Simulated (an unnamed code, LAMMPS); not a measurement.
# Na+ triflate in dimethyl sulfoxide and tetrahydrofuran at 300 K (123 atoms): cheaper and dearer calculations compared, part 3 of 3

One fixed geometry of Na+ triflate in dimethyl sulfoxide and tetrahydrofuran at 300 K (123 atoms) is solved on a ladder of settings. A setting counts as converged where the r.m.s. difference of forces stays under 1 % of the r.m.s. force.

unnamed code; Kohn-Sham DFT, PBE+D4, PAW (set soft_2), plane waves.

The cell: 30 C, 15 O, 64 H, 6 S, 6 F and 2 Na. The network of contacts between molecules at the start is that of the classical potential that made the cell. The density was typed from a rule of thumb and may lie off the real one at this temperature. Only the Γ point is sampled in the main run, in a cell whose shortest periodic width is 11 Å.

So far. Step 11 (Charge +1 (smearing 0.025 eV, spin polarised)): Forces differ from the reference by 60 meV/Å r.m.s., 6.8 % of their size. It took 37 s and 49 cycles; the reference's time can't be set against it, since the two runs asked for unlike analyses. The charged cell sits on a uniform background, and 4 levels, counted over both spins, are partly filled, with a moment of 0.99 μB; smearing, self-interaction or a start without moments can each leave the charge so.

## 15. Distances and neighbours

These statistics describe the geometry on which the runs were made.

Density 1.18 g/cm³, 11.66 Å³ an atom.

g(r), total and by pair (bins of 0.2 Å):

| r (Å) | total | H-H | H-C | H-O | H-F | H-S | H-Na |
| --- | --- | --- | --- | --- | --- | --- | --- |
| 1.00 | 2.78 | 0.00 | 10.95 | 0.00 | 0.00 | 0.00 | 0.00 |
| 1.20 | 1.31 | 0.00 | 5.15 | 0.00 | 0.00 | 0.00 | 0.00 |
| 1.40 | 1.17 | 0.00 | 0.00 | 0.00 | 0.00 | 0.00 | 0.00 |
| 1.60 | 0.54 | 0.91 | 0.00 | 0.00 | 0.00 | 0.00 | 0.00 |
| 1.80 | 1.05 | 3.03 | 0.00 | 0.00 | 0.00 | 0.00 | 0.00 |
| 2.00 | 0.56 | 0.00 | 0.99 | 2.43 | 0.00 | 0.00 | 0.00 |
| 2.20 | 1.25 | 0.62 | 2.83 | 0.38 | 0.31 | 1.46 | 0.00 |
| 2.40 | 1.19 | 1.80 | 0.10 | 0.19 | 0.98 | 4.62 | 0.00 |
| 2.60 | 0.99 | 1.08 | 0.74 | 1.23 | 1.09 | 0.23 | 0.00 |
| 2.80 | 0.84 | 1.11 | 0.75 | 1.14 | 1.68 | 0.18 | 1.14 |
| 3.00 | 0.89 | 1.01 | 0.79 | 1.84 | 1.01 | 0.17 | 1.00 |
| 3.20 | 0.88 | 0.96 | 1.23 | 1.10 | 0.42 | 0.73 | 0.44 |
| 3.40 | 0.82 | 0.72 | 1.12 | 0.72 | 0.91 | 0.75 | 0.81 |
| 3.60 | 0.82 | 0.90 | 0.80 | 0.91 | 0.57 | 0.58 | 0.33 |
| 3.80 | 1.01 | 1.21 | 1.00 | 0.79 | 0.51 | 1.03 | 1.21 |
| 4.00 | 0.83 | 1.02 | 0.78 | 0.71 | 1.49 | 0.47 | 1.42 |
| 4.20 | 1.00 | 1.01 | 0.82 | 0.88 | 1.25 | 1.18 | 0.26 |
| 4.40 | 0.99 | 0.83 | 0.77 | 1.25 | 0.85 | 1.07 | 1.37 |
| 4.60 | 0.95 | 0.87 | 0.93 | 1.01 | 1.12 | 1.42 | 0.85 |
| 4.80 | 1.11 | 1.04 | 1.12 | 1.06 | 1.10 | 1.35 | 1.56 |
| 5.00 | 0.96 | 0.77 | 1.10 | 0.97 | 1.38 | 0.95 | 1.44 |
| 5.20 | 1.08 | 0.99 | 0.97 | 1.19 | 1.26 | 1.04 | 1.99 |
| 5.40 | 1.01 | 0.94 | 1.10 | 1.04 | 1.07 | 1.22 | 0.91 |

Bonds by pair of elements; cutoffs follow the first minimum of g(r), held within bounds set by covalent radii, and pairs that aren't listed don't count as bonded:

| pair A-B | cutoff (Å) | bonds | mean length (Å) | spread (Å) | shortest (Å) | B about A | A about B |
| --- | --- | --- | --- | --- | --- | --- | --- |
| H-C | 1.34 | 64 | 1.09 | 0.027 | 1.03 | 1 | 2.13 |
| C-C | 1.85 | 15 | 1.5 | 0.027 | 1.45 | 1 | 1 |
| C-O | 1.73 | 10 | 1.44 | 0.029 | 1.38 | 0.333 | 0.667 |
| C-F | 1.62 | 6 | 1.38 | 0.015 | 1.36 | 0.2 | 1 |
| C-S | 2.21 | 10 | 1.80 | 0.02 | 1.76 | 0.333 | 1.67 |
| O-S | 1.93 | 10 | 1.47 | 0.029 | 1.43 | 0.667 | 1.67 |
| O-Na | 2.98 | 10 | 2.40 | 0.15 | 2.17 | 0.667 | 5 |

How many atoms have how many bonded neighbours:

| element | mean | 1 | 2 | 3 | 4 | 5 |
| --- | --- | --- | --- | --- | --- | --- |
| C | 4 | 0 | 0 | 0 | 30 | 0 |
| F | 1 | 6 | 0 | 0 | 0 | 0 |
| H | 1 | 64 | 0 | 0 | 0 | 0 |
| Na | 5 | 0 | 0 | 0 | 0 | 2 |
| O | 2 | 3 | 9 | 3 | 0 | 0 |
| S | 3.33 | 0 | 0 | 4 | 2 | 0 |

Rings of the network by King's shortest-path rule, up to 12 atoms, one path for each pair of neighbours; H, halogens, alkali and alkaline-earth atoms are left out, and the last column divides by all other atoms, bonded or not:

| ring size (atoms) | rings | per network atom |
| --- | --- | --- |
| 5 | 5 | 0.098 |

By these cutoffs all C atoms have 4, all F atoms have 1, all H atoms have 1 and all Na atoms have 5 bonded neighbours. All rings counted have 5 atoms.

The surroundings of Na123, one of the 2 Na atoms, nearest first, numbered as they follow in the input and with coordinates relative to it.

| atom | x | y | z | distance (Å) | bonds | Löwdin charge (e) | Fx | Fy | Fz (eV/Å) |
| --- | --- | --- | --- | --- | --- | --- | --- | --- | --- |
| Na123 | 0.00 | 0.00 | 0.00 | 0.00 | 5 | 0.76 | -0.58 | 0.07 | 0.27 |
| O99 | 0.20 | -1.25 | -1.76 | 2.17 | 3 | -0.80 | -0.40 | -0.52 | -0.18 |
| O69 | -0.80 | 1.99 | -0.43 | 2.19 | 2 | -0.81 | -0.19 | -0.42 | -0.20 |
| O109 | 1.77 | -0.36 | 1.43 | 2.30 | 2 | -0.78 | 1.22 | 0.17 | -0.13 |
| O106 | -0.39 | -0.55 | 2.44 | 2.53 | 2 | -0.79 | -0.64 | 0.49 | -0.16 |
| O79 | -2.05 | -1.51 | -0.29 | 2.56 | 3 | -0.77 | 0.89 | 0.60 | -0.55 |
| S107 | 1.01 | -0.94 | 2.52 | 2.87 | 4 | 2.30 | -1.99 | -3.18 | 0.04 |
| H105 | 2.70 | -0.46 | -0.92 | 2.89 | 1 | 0.22 | 0.37 | 2.08 | 1.45 |

The column of bonds counts only the pairs H-C within 1.34 Å, C-C within 1.85 Å, C-O within 1.73 Å, C-F within 1.62 Å, C-S within 2.21 Å, O-S within 1.93 Å, O-Na within 2.98 Å; other neighbours, such as metal atoms beside each other in a compound, aren't counted, and periodic images can show an atom twice.

## 16. Outcome

- free energy per atom: -246.2815 eV/atom
- pressure: 2.782 GPa
- r.m.s. force component: 0.8882 eV/Å
- gap (highest filled to lowest empty level): 4.22 eV
- wall time of the 10 DFT runs: 12 min

Tightening the reference moves its forces by 0.56 % with a cutoff of 600 eV and 0.26 % with the k-mesh 2×2×2, within the tolerance. Of the other numerical variants, basis.ecutrho_ratio = 6 (5.0e-4 %) and support functions high (0.61 %) stay within 1 % of the reference. Among the changes of functional, dispersion, potentials or spin set against this reference, functional HSE06+D4 moves the forces most, by 298 meV/Å r.m.s. (34 %). At 123 atoms the run with support functions high takes roughly 33 times the time of plane waves (whose run also made extra analyses, so the like-for-like ratio is larger), in 24 SCF cycles against 10. In energy the support functions at preset levels lie below plane waves at 420 eV. Their grid holds more waves than that cutoff, so part of the difference is likely the reference's own basis error. The gap changes by +1.57 eV with HSE06 (besides, the parameters of the dispersion term change with the functional).

In the run with charge +1 (smearing 0.025 eV, spin polarised): the cell holds a total moment of 0.992 μB. In the reference run: between filled and empty levels lie 4.22 eV (at Γ alone); a semilocal functional tends to put such gaps too low. In a disordered cell it changes from sample to sample and from frame to frame. Counting bonds as in the table, all C atoms have 4, all F atoms have 1, all H atoms have 1 and all Na atoms have 5 bonded neighbours.

What to keep in mind: In the spin-polarised runs the search for a state of lower energy was switched off. The force components of 0.89 eV/Å r.m.s. come partly from thermal motion and partly from the difference between the classical potential and DFT, above all in bond lengths inside molecules. The pressure of 2.8 GPa is that of one thermal frame, in which the classical model's bond lengths enter as well as the volume, without the kinetic term and with the strain of bonds inside molecules. Charged cells carry a uniform neutralising background, with no correction for images.

Measured cost of this study's runs, whether or not they are used above (Na2H64C30S6O15F6, 123 atoms), on shared hosts:

| program | run | level | charge | k-mesh | cutoff | hardware | runs | wall time |
| --- | --- | --- | --- | --- | --- | --- | --- | --- |
| unnamed code | SCF and DOS | PBE+D4 | 0 | 1×1×1 | 420 eV | 8 threads of AMD EPYC 7B13 (Zen 3) | 2 | 9.6 to 12 s each |
| unnamed code | SCF and DOS | r2SCAN+D4 | 0 | 1×1×1 | 500 eV | 8 threads of AMD EPYC 7B13 (Zen 3) | 1 | 27 s |
| unnamed code | SCF and DOS | PBE+D4 | 0 | 2×2×2 | 420 eV | 8 threads of AMD EPYC 7B13 (Zen 3) | 1 | 56 s |
| unnamed code | SCF and DOS | HSE06+D4 | 0 | 1×1×1 | 420 eV | 8 threads of AMD EPYC 7B13 (Zen 3) | 1 | 1.9 min |
| unnamed code | SCF and DOS | PBE | 0 | 1×1×1 | 420 eV | 8 threads of AMD EPYC 7B13 (Zen 3) | 1 | 8.5 s |
| unnamed code | SCF and DOS | revPBE+D4 | 0 | 1×1×1 | 420 eV | 8 threads of AMD EPYC 7B13 (Zen 3) | 1 | 9.2 s |
| unnamed code | SCF and DOS | PBE+D4 | 0 | 1×1×1 | 600 eV | 8 threads of AMD EPYC 7B13 (Zen 3) | 1 | 14 s |
| unnamed code | SCF and DOS | PBE+D4, high-accuracy support functions | 0 | 1×1×1 | 795 eV | 8 threads of AMD EPYC 7B13 (Zen 3) | 1 | 6.8 min |
| unnamed code | SCF and DOS | PBE+D4, spin-polarised | +1 | 1×1×1 | 420 eV | 8 threads of AMD EPYC 7B13 (Zen 3) | 1 | 37 s |

[Hosts, paths, dates, database ids (printed as entryN), source tags and the programs' standing remarks are cut or masked in the printed files.]
